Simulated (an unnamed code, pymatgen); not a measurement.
## BeS₂, a series: O in place of S

Space group P-3m1 (no. 164), a = 3.3719 Å, c = 4.3429 Å.

```
site  atom    x    y       z
  2d     S  2/3  1/3  0.7366
  1a    Be    0    0       0
```

The structure is made up (other elements in a known structure type) and was relaxed with DFT (PBE) in that symmetry; it need not be stable.

The pattern is calculated, not measured: kinematic powder X-ray diffraction, neutral independent atoms without anomalous dispersion, Lorentz-polarisation factor of an unpolarised beam without monochromator (pymatgen; no thermal factor). In this Laue class inequivalent planes fall at the same angle; a line is named by one strong member, which may differ between radiations.

Radiation: Co Kα (mean) X-rays, λ = 1.79026 Å; lines of intensity 1 or more. Sites are counted in the order of the table. The series: O in place of S, at the fixed cell. At x = 0.5 the mixed sites hold 0.5 S, 0.5 O (multiplicity 2), and the other members scale with x.

The cell is held, so positions stay and only intensities move (strongest line of each pattern = 100).

```csv
2θ (°),hkl,x = 0,0.2,0.5
35.70,100,19.6,18.6,16.8
43.36,011,100.0,100.0,100.0
48.69,002,12.0,11.7,10.9
61.82,102,15.2,15.4,15.8
64.14,110,22.3,22.2,21.9
75.62,200,1.9,1.7,1.4
80.60,201,15.1,14.5,13.3
84.47,112,14.1,13.0,10.9
87.28,103,11.8,11.2,10.0
```

Among lines that reach an intensity of 2 and stay in both lists, at x = 0.5 112 falls most (14.1 to 10.9). Each list is scaled to its own strongest line, so a change of that line moves all others; ratios of lines are what counts.

The contrast between S and O is 8 electrons for X-rays and 2.96 fm for neutrons (2.847 and 5.803 fm).

Q: Read x from I(102) = 15.67, I(112) = 11.70.

The ratio I(102)/I(112) runs 1.080 at 0, 1.187 at 0.2, 1.444 at 0.5. The sample's 1.339 interpolates to 0.385 on a logarithmic scale of the ratio; the value used was 0.4.

The same ends with neutrons of λ = 1.494 Å (no thermal factor), 2θ from 10° to 85°, the lines of either list (24 at most); a dash means under 0.5:

| 2θ (°) | hkl | x = 0 | 0.5 |
| --- | --- | --- | --- |
| 19.81 | 001 | 31.2 | 21.1 |
| 29.64 | 100 | 19.7 | 7.0 |
| 35.91 | 011 | 100.0 | 100.0 |
| 40.24 | 002 | 0.7 | - |
| 50.77 | 102 | 69.4 | 65.4 |
| 52.60 | 110 | 52.7 | 56.8 |
| 56.76 | 111 | 27.4 | 18.6 |
| 61.54 | 200 | 5.5 | 2.0 |
| 62.13 | 003 | 6.3 | 5.3 |
| 65.33 | 201 | 36.9 | 36.9 |
| 68.24 | 112 | 1.9 | - |
| 70.33 | 103 | 27.4 | 26.6 |
| 76.13 | 202 | 38.5 | 36.3 |

Measured cost of this study's runs, whether or not they are used above (BeS2), all on 4 threads of Arm Neoverse V2, shared host:

| program | run | level | atoms | k-mesh | cutoff | runs | wall time |
| --- | --- | --- | --- | --- | --- | --- | --- |
| pymatgen | X-ray powder pattern | – | – | – | – | 4 | 1 s each |
| pymatgen | neutron powder pattern | – | – | – | – | 2 | 1 s each |
| unnamed code | cell relaxation | PBE | 3 | 9×9×6 | 420 eV | 1 | 3.6 s |

[Logs are printed without paths, hosts, clocks, repeated set-up lines and the standing remarks that a program may print on its own settings, such as how far it seeks lower states.]

[A formula made up here can match a known compound.]
